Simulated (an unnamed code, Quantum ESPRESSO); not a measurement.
# Screening and band shifts of 1T-SiSSe, 2 layers, AA stacking, part 2 of 6

How does 1T-SiSSe, 2 layers, AA stacking respond to a gate-like field without added charge?

Quantum ESPRESSO 7.5; plane-wave DFT, PBE, GBRV ultrasoft pseudopotentials; geometry and cross-check by the unnamed code with PAW datasets.

So far: Set-up; Geometry from the unnamed code.

## 3. SCF with pw.x: no field

The zero-field run is the reference. tefield and dipfield are on already, so that all runs share k-points and boundary.

Level of this step: plane-wave DFT, PBE, GBRV ultrasoft pseudopotentials (Quantum ESPRESSO 7.5).

The input, f0.in:

```
&control
  prefix = 'f0'
  outdir = './out'
  pseudo_dir = './pseudo'
  calculation = 'scf'
  tprnfor = .true.
  tefield = .true.
  dipfield = .true.
/
&system
  ibrav = 0
  nat = 6
  ntyp = 3
  ecutwfc = 40
  ecutrho = 200
  occupations = 'smearing'
  smearing = 'fd'
  degauss = 0.004
  edir = 3
  emaxpos = 0.97
  eopreg = 0.04
  eamp = 0.0
/
&electrons
  conv_thr = 1e-09
  mixing_beta = 0.4
  electron_maxstep = 120
  mixing_mode = 'plain'
/
ATOMIC_SPECIES
  Se  78.9710  se_pbe_v1.uspp.F.UPF
  Si  28.0850  si_pbe_v1.uspp.F.UPF
  S   32.0600  s_pbe_v1.4.uspp.F.UPF
CELL_PARAMETERS angstrom
  3.37259245400277 -0.00000000000000 -0.00000000000000
  -1.68629622700139 2.92075074177810 0.00000000000000
  -0.00000000000000 0.00000000000000 24.14728679530000
ATOMIC_POSITIONS crystal
  Se  0.666666666667 0.333333333333 0.320728677658
  Si  -0.000000000000 -0.000000000000 0.381060233240
  S   0.333333333333 0.666666666667 0.434954063310
  Se  0.666666666667 0.333333333333 0.564754296182
  Si  0.000000000000 0.000000000000 0.625047056169
  S   0.333333333333 0.666666666667 0.679037626241
K_POINTS automatic
  12 12 1 0 0 0
```

Command:

```sh
$ OMP_NUM_THREADS=1 mpirun -n 4 pw.x -nk 4 -in f0.in > f0.out
```

Output:

```text
Program PWSCF v.7.5 starts
[citation notice left out]

     Parallel version (MPI & OpenMP), running on       4 processor cores
     Number of MPI processes:                 4
     Threads/MPI process:                     1

     MPI processes distributed on     1 nodes
[...]
Current dimensions of program PWSCF are:
     Max number of different atomic species (ntypx) = 10
     Max number of k-points (npk) =  40000
     Max angular momentum in pseudopotentials (lmaxx) =  4
     Presently no symmetry can be used with electric field

     K-points division:     npool     =       4
     Subspace diagonalization in iterative solution of the eigenvalue problem:
     a serial algorithm will be used

     G-vector sticks info
     --------------------
     sticks:   dense  smooth     PW     G-vecs:    dense   smooth      PW
     Sum         559     439    151                76711    54741   10673

     Using Slab Decomposition

     bravais-lattice index     =            0
     lattice parameter (alat)  =       6.3733  a.u.
     unit-cell volume          =    1605.1784 (a.u.)^3
     number of atoms/cell      =            6
     number of atomic types    =            3
     number of electrons       =        32.00
     number of Kohn-Sham states=           20
     kinetic-energy cutoff     =      40.0000  Ry
     charge density cutoff     =     200.0000  Ry
     scf convergence threshold =      1.0E-09
     mixing beta               =       0.4000
     number of iterations used =            8  plain     mixing
     Exchange-correlation=  SLA  PW   PBX  PBC
                           (   1   4   3   4   0   0   0)

     celldm(1)=   6.373276  celldm(2)=   0.000000  celldm(3)=   0.000000
     celldm(4)=   0.000000  celldm(5)=   0.000000  celldm(6)=   0.000000

     crystal axes: (cart. coord. in units of alat)
               a(1) = (   1.000000  -0.000000  -0.000000 )
               a(2) = (  -0.500000   0.866025   0.000000 )
               a(3) = (  -0.000000   0.000000   7.159859 )

     reciprocal axes: (cart. coord. in units 2 pi/alat)
               b(1) = (  1.000000  0.577350  0.000000 )
               b(2) = (  0.000000  1.154701  0.000000 )
               b(3) = (  0.000000  0.000000  0.139668 )

     PseudoPot. # 1 for Se read from file:
     ./pseudo/se_pbe_v1.uspp.F.UPF
     Pseudo is Ultrasoft + core correction, Zval =  6.0
     Generated by new atomic code, or converted to UPF format
     Using radial grid of  877 points,  6 beta functions with:
                l(1) =   0
                l(2) =   0
                l(3) =   1
                l(4) =   1
                l(5) =   2
                l(6) =   2
     Q(r) pseudized with  8 coefficients,  rinner =    1.300   1.300   1.300
                                                       1.300   1.300

     PseudoPot. # 2 for Si read from file:
     ./pseudo/si_pbe_v1.uspp.F.UPF
     Pseudo is Ultrasoft + core correction, Zval =  4.0
     Generated by new atomic code, or converted to UPF format
     Using radial grid of  899 points,  6 beta functions with:
                l(1) =   0
                l(2) =   0
                l(3) =   1
                l(4) =   1
                l(5) =   2
                l(6) =   2
     Q(r) pseudized with  8 coefficients,  rinner =    0.900   0.900   0.900
                                                       0.900   0.900

     PseudoPot. # 3 for S  read from file:
     ./pseudo/s_pbe_v1.4.uspp.F.UPF
     Pseudo is Ultrasoft + core correction, Zval =  6.0
     Generated by new atomic code, or converted to UPF format
     Using radial grid of  907 points,  6 beta functions with:
                l(1) =   0
                l(2) =   0
                l(3) =   1
                l(4) =   1
                l(5) =   2
                l(6) =   2
     Q(r) pseudized with  8 coefficients,  rinner =    1.300   1.300   1.300
                                                       1.300   1.300

     atomic species   valence    mass     pseudopotential
     Se                6.00    78.97100     Se( 1.00)
     Si                4.00    28.08500     Si( 1.00)
     S                 6.00    32.06000     S ( 1.00)

     No symmetry found

   Cartesian axes

     site n.     atom                  positions (alat units)
         1        Se     tau(   1) = (   0.5000000   0.2886751   2.2963721  )
         2        Si     tau(   2) = (   0.0000000   0.0000000   2.7283376  )
         3        S      tau(   3) = (  -0.0000000   0.5773503   3.1142098  )
         4        Se     tau(   4) = (   0.5000000   0.2886751   4.0435612  )
         5        Si     tau(   5) = (   0.0000000   0.0000000   4.4752489  )
         6        S      tau(   6) = (  -0.0000000   0.5773503   4.8618137  )

     number of k points=    74  Fermi-Dirac smearing, width (Ry)=  0.0040
                       cart. coord. in units 2pi/alat
        k(    1) = (   0.0000000   0.0000000   0.0000000), wk =   0.0138889
        k(    2) = (   0.0000000   0.0962250   0.0000000), wk =   0.0277778
        k(    3) = (   0.0000000   0.1924501   0.0000000), wk =   0.0277778
        k(    4) = (   0.0000000   0.2886751   0.0000000), wk =   0.0277778
        k(    5) = (   0.0000000   0.3849002   0.0000000), wk =   0.0277778
        k(    6) = (   0.0000000   0.4811252   0.0000000), wk =   0.0277778
        k(    7) = (   0.0000000  -0.5773503   0.0000000), wk =   0.0138889
        k(    8) = (   0.0833333   0.0481125   0.0000000), wk =   0.0277778
        k(    9) = (   0.0833333   0.1443376   0.0000000), wk =   0.0277778
        k(   10) = (   0.0833333   0.2405626   0.0000000), wk =   0.0277778
[...]
k(   74) = (  -0.5000000  -0.8660254   0.0000000), wk =   0.0138889

     Dense  grid:    76711 G-vectors     FFT dimensions: (  30,  30, 216)

     Smooth grid:    54741 G-vectors     FFT dimensions: (  25,  25, 192)

     Initial potential from superposition of free atoms

     starting charge      31.9984, renormalised to      32.0000

     negative rho (up, down):  3.929E-04 0.000E+00

     Adding external electric field

     Computed dipole along edir(3) :
        Dipole               -0.0000 Ry au,         -0.0001 Debye
        Dipole field         -0.0000 Ry au,

        Potential amp.        0.0000 Ry
        Total length         43.8065 bohr

     Starting wfcs are   24 randomized atomic wfcs

[...]
iteration #  5     ecut=    40.00 Ry     beta= 0.40
[...]
negative rho (up, down):  4.635E-04 0.000E+00

[...]
Dipole               -0.0765 Ry au,         -0.1944 Debye
[...]
total energy              =    -154.77162974 Ry
     estimated scf accuracy    <       0.00633207 Ry

     iteration #  6     ecut=    40.00 Ry     beta= 0.40
[...]
negative rho (up, down):  4.678E-04 0.000E+00

[...]
Dipole               -0.0670 Ry au,         -0.1703 Debye
[...]
total energy              =    -154.77182460 Ry
     estimated scf accuracy    <       0.00173569 Ry

     iteration #  7     ecut=    40.00 Ry     beta= 0.40
[...]
negative rho (up, down):  4.708E-04 0.000E+00

[...]
Dipole               -0.0653 Ry au,         -0.1659 Debye
[...]
total energy              =    -154.77196455 Ry
     estimated scf accuracy    <       0.00038825 Ry

     iteration #  8     ecut=    40.00 Ry     beta= 0.40
[...]
negative rho (up, down):  4.728E-04 0.000E+00

[...]
Dipole               -0.0634 Ry au,         -0.1610 Debye
[...]
total energy              =    -154.77199238 Ry
     estimated scf accuracy    <       0.00010571 Ry

     iteration #  9     ecut=    40.00 Ry     beta= 0.40
[...]
negative rho (up, down):  4.742E-04 0.000E+00

[...]
Dipole               -0.0598 Ry au,         -0.1519 Debye
[...]
total energy              =    -154.77201174 Ry
     estimated scf accuracy    <       0.00004438 Ry

     iteration # 10     ecut=    40.00 Ry     beta= 0.40
[...]
negative rho (up, down):  4.748E-04 0.000E+00

[...]
Dipole               -0.0582 Ry au,         -0.1480 Debye
[...]
total energy              =    -154.77201886 Ry
     estimated scf accuracy    <       0.00000613 Ry

     iteration # 11     ecut=    40.00 Ry     beta= 0.40
[...]
negative rho (up, down):  4.750E-04 0.000E+00

[...]
Dipole               -0.0578 Ry au,         -0.1469 Debye
[...]
total energy              =    -154.77202029 Ry
     estimated scf accuracy    <       0.00000052 Ry

     iteration # 12     ecut=    40.00 Ry     beta= 0.40
[...]
negative rho (up, down):  4.750E-04 0.000E+00

[...]
Dipole               -0.0578 Ry au,         -0.1469 Debye
[...]
total energy              =    -154.77202053 Ry
     estimated scf accuracy    <       0.00000002 Ry

     iteration # 13     ecut=    40.00 Ry     beta= 0.40
[...]
negative rho (up, down):  4.751E-04 0.000E+00

[...]
Dipole               -0.0578 Ry au,         -0.1470 Debye
[...]
total energy              =    -154.77202056 Ry
     estimated scf accuracy    <          7.0E-09 Ry

     iteration # 14     ecut=    40.00 Ry     beta= 0.40
[...]
negative rho (up, down):  4.751E-04 0.000E+00

[...]
Dipole               -0.0578 Ry au,         -0.1469 Debye
[...]
total energy              =    -154.77202056 Ry
     estimated scf accuracy    <          2.2E-09 Ry

     iteration # 15     ecut=    40.00 Ry     beta= 0.40
[...]
negative rho (up, down):  4.751E-04 0.000E+00

[...]
Dipole               -0.0578 Ry au,         -0.1470 Debye
[...]
End of self-consistent calculation

          k = 0.0000 0.0000 0.0000 (  6799 PWs)   bands (ev):

   -15.2574 -15.0104 -12.9845 -12.6935  -6.0818  -5.3923  -1.8038  -1.0391
    -1.0391  -0.7726  -0.7726  -0.6805   0.2170   0.2170   0.4292   0.4292
     2.9679   3.4129   4.2043   4.5242

          k = 0.0000 0.0962 0.0000 (  6897 PWs)   bands (ev):

   -15.1589 -14.9118 -12.9140 -12.6246  -6.0264  -5.3647  -1.9095  -1.6432
    -1.5056  -1.2949  -1.0330  -0.6730  -0.3597  -0.1373   0.2451   0.4642
     3.4137   3.7199   4.4951   4.7829

          k = 0.0000 0.1925 0.0000 (  6919 PWs)   bands (ev):

   -14.8674 -14.6203 -12.7139 -12.4298  -5.9112  -5.3598  -3.2256  -2.9325
    -1.8120  -1.6568  -1.5544  -1.5196  -1.2310  -0.5390   0.1614   0.3933
     3.1377   3.4319   4.7711   5.2464

          k = 0.0000 0.2887 0.0000 (  6907 PWs)   bands (ev):

   -14.3979 -14.1508 -12.4252 -12.1510  -6.0416  -5.7143  -4.4396  -4.0645
    -2.6346  -2.3307  -2.3295  -2.0740  -1.3244  -0.5444  -0.0681   0.1756
     2.3204   2.6288   4.9447   5.3487

          k = 0.0000 0.3849 0.0000 (  6873 PWs)   bands (ev):

   -13.7848 -13.5377 -12.1429 -11.8846  -6.8704  -6.6082  -5.0453  -4.7376
    -3.2458  -2.7403  -2.7171  -2.4859  -1.1730  -0.6623  -0.3223  -0.0706
     1.5831   1.8784   4.7234   5.0557

          k = 0.0000 0.4811 0.0000 (  6833 PWs)   bands (ev):

   -13.1117 -12.8645 -12.0434 -11.8029  -7.6871  -7.4322  -5.5956  -5.3040
    -3.1661  -2.9994  -2.7456  -2.5826  -1.1595  -0.8936  -0.5061  -0.2502
     1.0871   1.3420   4.5829   4.7588

[...]
the Fermi energy is     0.7152 ev

!    total energy              =    -154.77202056 Ry
     estimated scf accuracy    <          1.6E-10 Ry
     smearing contrib. (-TS)   =      -0.00005345 Ry
     internal energy E=F+TS    =    -154.77196711 Ry

     The total energy is F=E-TS. E is the sum of the following terms:
     one-electron contribution =    -793.53446488 Ry
     hartree contribution      =     406.17998517 Ry
     xc contribution           =     -85.18242615 Ry
     ewald contribution        =     317.76491256 Ry
     electric field correction =       0.00002620 Ry

     convergence has been achieved in  15 iterations

     negative rho (up, down):  4.751E-04 0.000E+00

     Forces acting on atoms (cartesian axes, Ry/au):

     atom    1 type  1   force =     0.00000004    0.00000002   -0.00479587
     atom    2 type  2   force =    -0.00000001    0.00000000   -0.00135052
     atom    3 type  3   force =     0.00000001   -0.00000003   -0.00059128
     atom    4 type  1   force =    -0.00000002   -0.00000002    0.00045035
     atom    5 type  2   force =     0.00000000    0.00000001    0.00241264
     atom    6 type  3   force =    -0.00000003    0.00000002    0.00387467

     Total force =     0.006798     Total SCF correction =     0.000035

[...]
=------------------------------------------------------------------------------=
   JOB DONE.
=------------------------------------------------------------------------------=
[key lines of the parts left out:]
Dipole field         -0.0005 Ry au,
```

Numbers from this step:

* free energy: -2105.7806 eV
* energy at zero smearing: -2105.7803 eV
* Fermi energy: 0.7152 eV
* dipole along the normal: -0.03060 e·Å
* valence top, on the run's zero: 0.4642 eV
* conduction bottom, on the run's zero: 0.9108 eV
* gap by band count: 0.4466 eV

The run needed 15 iterations to bring the estimated error under 1e-09 Ry; the largest force on any atom, held or free, is 0.12 eV/Å.

## 4. Potential by pp.x

The vacuum level is read from the electrostatic potential (plot_num = 11), averaged over planes.

The input, f0.pot.in:

```
&inputpp
  prefix = 'f0'
  outdir = './out'
  filplot = 'f0.pot.dat'
  plot_num = 11
/
```

Command:

```sh
$ OMP_NUM_THREADS=1 mpirun -n 4 pp.x -in f0.pot.in > f0.pot.out
```

This step gave:

* slope of the potential above: 5.28e-5 eV/Å
* upper vacuum line continued to the top atoms, over the valence top: 5.906 eV
* slope of the potential below: -4.30e-5 eV/Å
* lower vacuum line continued to the bottom atoms, over the valence top: 5.344 eV
* vacuum level at the upper face over the valence top of the mesh: 5.906 eV
* vacuum level at the lower face over the valence top of the mesh: 5.344 eV

The vacuum is flat to 0.1 meV/Å, so its level is well defined. Inside the slab the curve depends on the local part of the pseudopotentials; only the vacuum level has a meaning of its own.

[end of part 2 of 6]

[Logs are printed without paths, hosts, clocks, repeated set-up lines and the standing remarks that a program may print on its own settings, such as how far it seeks lower states.]

[Hosts, paths, dates, database ids (printed as entryN), source tags and the programs' standing remarks are cut or masked in the printed files.]

[Maps of the electrostatic potential energy from the unnamed code leave out the sawtooth potential of an applied field or a dipole correction, so their vacuum need not be flat; planar profiles and work functions include it.]
